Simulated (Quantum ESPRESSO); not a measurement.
# Band extrema and thermoelectric coefficients of ZnH2 (invented, CdI2 type), part 3 of 6

How do electrons and holes move in ZnH2 (invented, CdI2 type)? Find the band edges, their curvature and the transport coefficients against doping.

Quantum ESPRESSO 7.5; DFT PBEsol, scalar-relativistic, plane waves, GBRV ultrasoft pseudopotentials.

So far, gap on the ground-state mesh (eV): step 2 (a first look on a coarse mesh) 1.67; step 3 (relaxing the structure) 1.72. The relaxed cell has a = 2.739, c = 4.262 Å (conventional setting).

### Step 4. Ground state

The self-consistent density of the unstrained cell, on which its band runs build.

Input file scf.in:

```
 &control
    calculation='scf',
    prefix='x',
    outdir='./tmp',
    pseudo_dir='./pseudo',
    tprnfor=.true.,
    tstress=.true.,
 /
 &system
    ibrav=0,
    nat=3,
    ntyp=2,
    ecutwfc=45.0,
    ecutrho=270.0,
    occupations='fixed',
    nbnd=13,
 /
 &electrons
    conv_thr=1.0d-12,
    mixing_beta=0.7,
    electron_maxstep=100,
 /
ATOMIC_SPECIES
 Zn     65.3800  Zn.upf
 H       1.0080  H.upf
CELL_PARAMETERS angstrom
     2.738822204    0.000000000    0.000000000
    -1.369411102    2.371889605    0.000000000
     0.000000000    0.000000000    4.262202434
ATOMIC_POSITIONS crystal
 Zn     0.000000000   0.000000000   0.000000000
 H      0.333333333   0.666666667   0.231082425
 H      0.666666667   0.333333333   0.768917575
K_POINTS automatic
 9 9 6 0 0 0
```

Command:

```bash
OMP_NUM_THREADS=1 mpirun -n 4 pw.x -nk 4 -in scf.in > scf.out
```

What it wrote:

```text
[banner, memory and clock lines left out]
Program PWSCF v.7.5

     Message from routine setup:
     using ibrav=0 with symmetry is DISCOURAGED, use correct ibrav instead

     G-vector sticks info

     bravais-lattice index     =            0
     lattice parameter (alat)  =       5.1756  a.u.
     unit-cell volume          =     186.8482 (a.u.)^3
     number of atoms/cell      =            3
     number of atomic types    =            2
     number of electrons       =        22.00
     number of Kohn-Sham states=           13
     kinetic-energy cutoff     =      45.0000  Ry
     charge density cutoff     =     270.0000  Ry
     scf convergence threshold =      1.0E-12
     mixing beta               =       0.7000
     number of iterations used =            8  plain     mixing
     Exchange-correlation= SLA  PW   PSX  PSC
                           (   1   4  10   8   0   0   0)

     celldm(1)=   5.175624  celldm(2)=   0.000000  celldm(3)=   0.000000
     celldm(4)=   0.000000  celldm(5)=   0.000000  celldm(6)=   0.000000

     crystal axes: (cart. coord. in units of alat)
               a(1) = (   1.000000   0.000000   0.000000 )
               a(2) = (  -0.500000   0.866025   0.000000 )
               a(3) = (   0.000000   0.000000   1.556217 )

     reciprocal axes: (cart. coord. in units 2 pi/alat)
               b(1) = (  1.000000  0.577350 -0.000000 )
               b(2) = (  0.000000  1.154701  0.000000 )
               b(3) = (  0.000000 -0.000000  0.642584 )

     PseudoPot. # 1 for Zn read from file:
     ./pseudo/Zn.upf
     Pseudo is Ultrasoft, Zval = 20.0
     Using radial grid of  943 points,  6 beta functions with:
                l(1) =   0
                l(2) =   0
                l(3) =   1
                l(4) =   1
                l(5) =   2
                l(6) =   2
     Q(r) pseudized with  8 coefficients,  rinner =    1.100   1.100   1.100
                                                       1.100   1.100

     PseudoPot. # 2 for H  read from file:
     ./pseudo/H.upf
     Pseudo is Ultrasoft, Zval =  1.0
     Using radial grid of  615 points,  2 beta functions with:
                l(1) =   0
                l(2) =   0
     Q(r) pseudized with  8 coefficients,  rinner =    0.700

     atomic species   valence    mass     pseudopotential
     Zn               20.00    65.38000     Zn( 1.00)
     H                 1.00     1.00800     H ( 1.00)

     12 Sym. Ops., with inversion, found

   Cartesian axes

     site n.     atom                  positions (alat units)
         1        Zn     tau(   1) = (   0.0000000   0.0000000   0.0000000  )
         2        H      tau(   2) = (  -0.0000000   0.5773503   0.3596145  )
         3        H      tau(   3) = (   0.5000000   0.2886751   1.1966028  )

     number of k points=    62
                       cart. coord. in units 2pi/alat
        k(    1) = (   0.0000000   0.0000000   0.0000000), wk =   0.0041152
        k(    2) = (   0.0000000   0.0000000   0.1070973), wk =   0.0082305
        k(    3) = (   0.0000000   0.0000000   0.2141946), wk =   0.0082305
        k(    4) = (   0.0000000   0.0000000  -0.3212919), wk =   0.0041152
        k(    5) = (   0.0000000   0.1283001   0.0000000), wk =   0.0246914
        k(    6) = (   0.0000000   0.1283001   0.1070973), wk =   0.0246914
        k(    7) = (   0.0000000   0.1283001   0.2141946), wk =   0.0246914
        k(    8) = (   0.0000000   0.1283001  -0.3212919), wk =   0.0246914
        k(    9) = (   0.0000000   0.2566001   0.0000000), wk =   0.0246914
        k(   10) = (   0.0000000   0.2566001   0.1070973), wk =   0.0246914
        k(   11) = (   0.0000000   0.2566001   0.2141946), wk =   0.0246914
        k(   12) = (   0.0000000   0.2566001  -0.3212919), wk =   0.0246914
        k(   13) = (   0.0000000   0.3849002   0.0000000), wk =   0.0246914
        k(   14) = (   0.0000000   0.3849002   0.1070973), wk =   0.0246914
        k(   15) = (   0.0000000   0.3849002   0.2141946), wk =   0.0246914
        k(   16) = (   0.0000000   0.3849002  -0.3212919), wk =   0.0246914
[...]
k(   55) = (   0.0000000   0.5132002  -0.1070973), wk =   0.0246914
        k(   56) = (   0.0000000   0.5132002  -0.2141946), wk =   0.0246914
        k(   57) = (  -0.1111111   0.3207501  -0.1070973), wk =   0.0493827
        k(   58) = (  -0.1111111   0.3207501  -0.2141946), wk =   0.0493827
        k(   59) = (  -0.1111111   0.4490502  -0.1070973), wk =   0.0493827
        k(   60) = (  -0.1111111   0.4490502  -0.2141946), wk =   0.0493827
        k(   61) = (  -0.2222222   0.5132002  -0.1070973), wk =   0.0493827
        k(   62) = (  -0.2222222   0.5132002  -0.2141946), wk =   0.0493827

     Dense  grid:    14053 G-vectors     FFT dimensions: (  27,  27,  45)

     Smooth grid:     7571 G-vectors     FFT dimensions: (  24,  24,  36)

     Initial potential from superposition of free atoms

     starting charge      21.9998, renormalised to      22.0000
     Starting wfcs are   15 randomized atomic wfcs

     per-process dynamical memory:    17.4 Mb

     Self-consistent Calculation

     iteration #  1     ecut=    45.00 Ry     beta= 0.70
     Davidson diagonalization with overlap
     ethr =  1.00E-02,  avg # of iterations =  2.4

     Threshold (ethr) on eigenvalues was too large:
     Diagonalizing with lowered threshold

     Davidson diagonalization with overlap
     ethr =  6.08E-04,  avg # of iterations =  1.2

     total energy              =    -463.43749992 Ry
     estimated scf accuracy    <       0.13143561 Ry

     iteration #  2     ecut=    45.00 Ry     beta= 0.70
     Davidson diagonalization with overlap
     ethr =  5.97E-04,  avg # of iterations =  2.3

     total energy              =    -463.45402686 Ry
     estimated scf accuracy    <       0.11471178 Ry

     iteration #  3     ecut=    45.00 Ry     beta= 0.70
     Davidson diagonalization with overlap
     ethr =  5.21E-04,  avg # of iterations =  2.0

     total energy              =    -463.48148892 Ry
     estimated scf accuracy    <       0.00270653 Ry

     iteration #  4     ecut=    45.00 Ry     beta= 0.70
     Davidson diagonalization with overlap
     ethr =  1.23E-05,  avg # of iterations =  2.5

     total energy              =    -463.48187771 Ry
     estimated scf accuracy    <       0.00003812 Ry

     iteration #  5     ecut=    45.00 Ry     beta= 0.70
     Davidson diagonalization with overlap
     ethr =  1.73E-07,  avg # of iterations =  2.5

     total energy              =    -463.48188939 Ry
     estimated scf accuracy    <       0.00000215 Ry

     iteration #  6     ecut=    45.00 Ry     beta= 0.70
[...]
k = 0.0000 0.0000 0.0000 (   965 PWs)   bands (ev):

  -119.3555 -73.6848 -73.6706 -73.6706  -4.3390  -0.8655  -0.8425  -0.8425
    -0.3763  -0.3763   2.5305   9.8202  19.5466

          k = 0.0000 0.0000 0.1071 (   953 PWs)   bands (ev):

  -119.3555 -73.6846 -73.6706 -73.6706  -4.2373  -0.8423  -0.8423  -0.8322
    -0.3770  -0.3770   1.9748  10.8143  19.4846

          k = 0.0000 0.0000 0.2142 (   971 PWs)   bands (ev):

  -119.3555 -73.6848 -73.6707 -73.6707  -4.0095  -0.8419  -0.8419  -0.7159
    -0.3786  -0.3786   0.9700  13.1363  18.4281

          k = 0.0000 0.0000-0.3213 (   978 PWs)   bands (ev):

  -119.3555 -73.6848 -73.6708 -73.6708  -3.8797  -0.8417  -0.8417  -0.5838
    -0.3795  -0.3795   0.4344  15.6579  16.2573

          k = 0.0000 0.1283 0.0000 (   963 PWs)   bands (ev):

  -119.3553 -73.6845 -73.6731 -73.6713  -4.0137  -0.9406  -0.8164  -0.7659
    -0.5443  -0.3899   3.0175  10.0850  17.6103

          k = 0.0000 0.1283 0.1071 (   966 PWs)   bands (ev):

  -119.3553 -73.6845 -73.6731 -73.6713  -3.9139  -0.9461  -0.7916  -0.7659
    -0.5423  -0.3908   2.4685  11.0657  17.8576

          k = 0.0000 0.1283 0.2142 (   971 PWs)   bands (ev):

  -119.3553 -73.6845 -73.6731 -73.6714  -3.6882  -0.9685  -0.7655  -0.7136
    -0.5411  -0.3925   1.5199  13.3015  17.7536

          k = 0.0000 0.1283-0.3213 (   968 PWs)   bands (ev):

  -119.3553 -73.6845 -73.6731 -73.6714  -3.5581  -0.9855  -0.7653  -0.6458
    -0.5480  -0.3934   1.0717  15.5765  16.0696

          k = 0.0000 0.2566 0.0000 (   956 PWs)   bands (ev):

  -119.3547 -73.6838 -73.6791 -73.6728  -3.0962  -1.1779  -0.7868  -0.6789
    -0.5696  -0.4206   4.1638  10.8859  13.5599

          k = 0.0000 0.2566 0.1071 (   967 PWs)   bands (ev):

  -119.3548 -73.6839 -73.6791 -73.6729  -3.0160  -1.1611  -0.8262  -0.6133
    -0.5698  -0.4215   3.6064  11.6858  13.9661

          k = 0.0000 0.2566 0.2142 (   955 PWs)   bands (ev):

  -119.3547 -73.6838 -73.6790 -73.6729  -2.8135  -1.2071  -0.8359  -0.5695
    -0.5036  -0.4234   2.6965  12.9257  15.3005

          k = 0.0000 0.2566-0.3213 (   954 PWs)   bands (ev):

  -119.3547 -73.6838 -73.6791 -73.6729  -2.6799  -1.2790  -0.8212  -0.5693
    -0.4470  -0.4245   2.3022  13.5095  14.9751

          k = 0.0000 0.3849 0.0000 (   952 PWs)   bands (ev):

  -119.3541 -73.6860 -73.6831 -73.6747  -2.1294  -1.1217  -0.7278  -0.5247
    -0.4774  -0.3121   5.3255  10.1974  12.1514

          k = 0.0000 0.3849 0.1071 (   955 PWs)   bands (ev):

  -119.3541 -73.6860 -73.6831 -73.6746  -2.1463  -1.0854  -0.6998  -0.4788
    -0.4327  -0.3119   4.8443  10.0555  13.1990

          k = 0.0000 0.3849 0.2142 (   947 PWs)   bands (ev):

  -119.3541 -73.6860 -73.6830 -73.6746  -2.0929  -1.1195  -0.6658  -0.4813
    -0.3117  -0.2319   4.1080  10.0278  12.9511

          k = 0.0000 0.3849-0.3213 (   946 PWs)   bands (ev):

  -119.3541 -73.6860 -73.6830 -73.6746  -2.0189  -1.1792  -0.6517  -0.4823
    -0.3118  -0.1545   3.8300  10.0649  12.4883

          k = 0.0000 0.5132 0.0000 (   940 PWs)   bands (ev):

[...]
k = 0.0000 0.5132 0.1071 (   948 PWs)   bands (ev):

[...]
k = 0.0000 0.5132 0.2142 (   940 PWs)   bands (ev):

[...]
k = 0.0000 0.5132-0.3213 (   948 PWs)   bands (ev):

[...]
k = 0.1111 0.1925 0.0000 (   965 PWs)   bands (ev):

[...]
k = 0.1111 0.1925-0.3213 (   954 PWs)   bands (ev):

[...]
k = 0.1111 0.3208-0.3213 (   946 PWs)   bands (ev):

[...]
k = 0.1111 0.4491-0.3213 (   946 PWs)   bands (ev):

[...]
k = 0.1111 0.5774-0.3213 (   946 PWs)   bands (ev):

[...]
k = 0.2222 0.3849 0.1071 (   944 PWs)   bands (ev):

[...]
k = 0.2222 0.3849 0.2142 (   952 PWs)   bands (ev):

[...]
k = 0.2222 0.3849-0.3213 (   958 PWs)   bands (ev):

[...]
k = 0.2222 0.5132 0.0000 (   954 PWs)   bands (ev):

[...]
k = 0.2222 0.5132 0.1071 (   952 PWs)   bands (ev):

[...]
k = 0.2222 0.5132 0.2142 (   948 PWs)   bands (ev):

[...]
k = 0.2222 0.5132-0.3213 (   948 PWs)   bands (ev):

[...]
k = 0.3333 0.5774 0.0000 (   954 PWs)   bands (ev):

[...]
k = 0.3333 0.5774 0.1071 (   963 PWs)   bands (ev):

[...]
k = 0.3333 0.5774 0.2142 (   948 PWs)   bands (ev):

[...]
k = 0.3333 0.5774-0.3213 (   954 PWs)   bands (ev):

[...]
k = 0.0000 0.1283-0.1071 (   966 PWs)   bands (ev):

[...]
k = 0.0000 0.1283-0.2142 (   971 PWs)   bands (ev):

[...]
k = 0.0000 0.2566-0.1071 (   967 PWs)   bands (ev):

[...]
k = 0.0000 0.2566-0.2142 (   955 PWs)   bands (ev):

[...]
k = 0.0000 0.3849-0.1071 (   955 PWs)   bands (ev):

[...]
k = 0.0000 0.3849-0.2142 (   947 PWs)   bands (ev):

[...]
k = 0.0000 0.5132-0.1071 (   948 PWs)   bands (ev):

  -119.3537 -73.6904 -73.6826 -73.6758  -2.0222  -1.1378  -0.5012  -0.4498
    -0.1507   0.8019   4.9314   8.9757  11.3123

          k = 0.0000 0.5132-0.2142 (   940 PWs)   bands (ev):

  -119.3537 -73.6904 -73.6825 -73.6757  -2.0297  -1.1626  -0.5040  -0.4218
    -0.1506   1.0199   4.9902   8.2139  10.3285

          k =-0.1111 0.3208-0.1071 (   956 PWs)   bands (ev):

  -119.3543 -73.6833 -73.6830 -73.6748  -2.2167  -1.4025  -0.8576  -0.5749
    -0.4548  -0.2664   4.5709  11.4439  12.6938

          k =-0.1111 0.3208-0.2142 (   953 PWs)   bands (ev):

  -119.3543 -73.6833 -73.6830 -73.6748  -2.0537  -1.4452  -0.8727  -0.5289
    -0.4238  -0.2038   3.7146  11.6793  13.2686

          k =-0.1111 0.4491-0.1071 (   952 PWs)   bands (ev):

  -119.3538 -73.6883 -73.6827 -73.6767  -1.8706  -1.1218  -0.7588  -0.5218
    -0.4015   0.6092   5.4540   9.0717  11.9958

          k =-0.1111 0.4491-0.2142 (   947 PWs)   bands (ev):

  -119.3538 -73.6883 -73.6827 -73.6767  -1.8718  -1.1391  -0.7389  -0.5149
    -0.3624   0.7935   5.0560   8.7819  11.4665

          k =-0.2222 0.5132-0.1071 (   952 PWs)   bands (ev):

  -119.3535 -73.6881 -73.6824 -73.6808  -1.6617  -1.1212  -0.9198  -0.6009
    -0.4285   2.3564   5.2292   8.6938  11.1590

          k =-0.2222 0.5132-0.2142 (   948 PWs)   bands (ev):

  -119.3535 -73.6880 -73.6824 -73.6807  -1.6737  -1.1110  -0.9300  -0.6017
    -0.4028   2.5603   5.2457   8.6973  10.3725

     highest occupied, lowest unoccupied level (ev):     5.8026    7.5273

!    total energy              =    -463.48188970 Ry
     estimated scf accuracy    <          3.7E-14 Ry

     The total energy is the sum of the following terms:
     one-electron contribution =    -474.56568167 Ry
     hartree contribution      =     240.54690865 Ry
     xc contribution           =     -43.09780959 Ry
     ewald contribution        =    -186.36530708 Ry

     convergence has been achieved in  11 iterations

     Forces acting on atoms (cartesian axes, Ry/au):

     atom    1 type  1   force =    -0.00000000    0.00000000    0.00000000
     atom    2 type  2   force =     0.00000000    0.00000000    0.00002057
     atom    3 type  2   force =     0.00000000    0.00000000   -0.00002057

     Total force =     0.000029     Total SCF correction =     0.000000

     Computing stress (Cartesian axis) and pressure

          total   stress  (Ry/bohr**3)                   (kbar)     P=       -3.56
  -0.00002525   0.00000000  -0.00000000           -3.71        0.00       -0.00
   0.00000000  -0.00002525  -0.00000000            0.00       -3.71       -0.00
  -0.00000000  -0.00000000  -0.00002220           -0.00       -0.00       -3.27

     XML data file, charge density, pseudopotentials, collected wavefunctions
```

Elapsed: 4.8 s, on 4 MPI ranks of Arm Neoverse V1, shared host; peak memory 0.08 GiB.

Numbers from this step:

```
pressure : -0.3563 GPa
```

At this level the gap is 1.72 eV on the k-mesh of the self-consistent run, which can miss the band edges.

(Part 3 of 6 ends here.)

[Launcher and loader lines and one remark on files are left out of these logs.]

[Logs are printed without paths, hosts, clocks, repeated set-up lines and the standing remarks that a program may print on its own settings, such as how far it seeks lower states.]

[Hosts, paths, dates, database ids (printed as entryN), source tags and the programs' standing remarks are cut or masked in the printed files.]
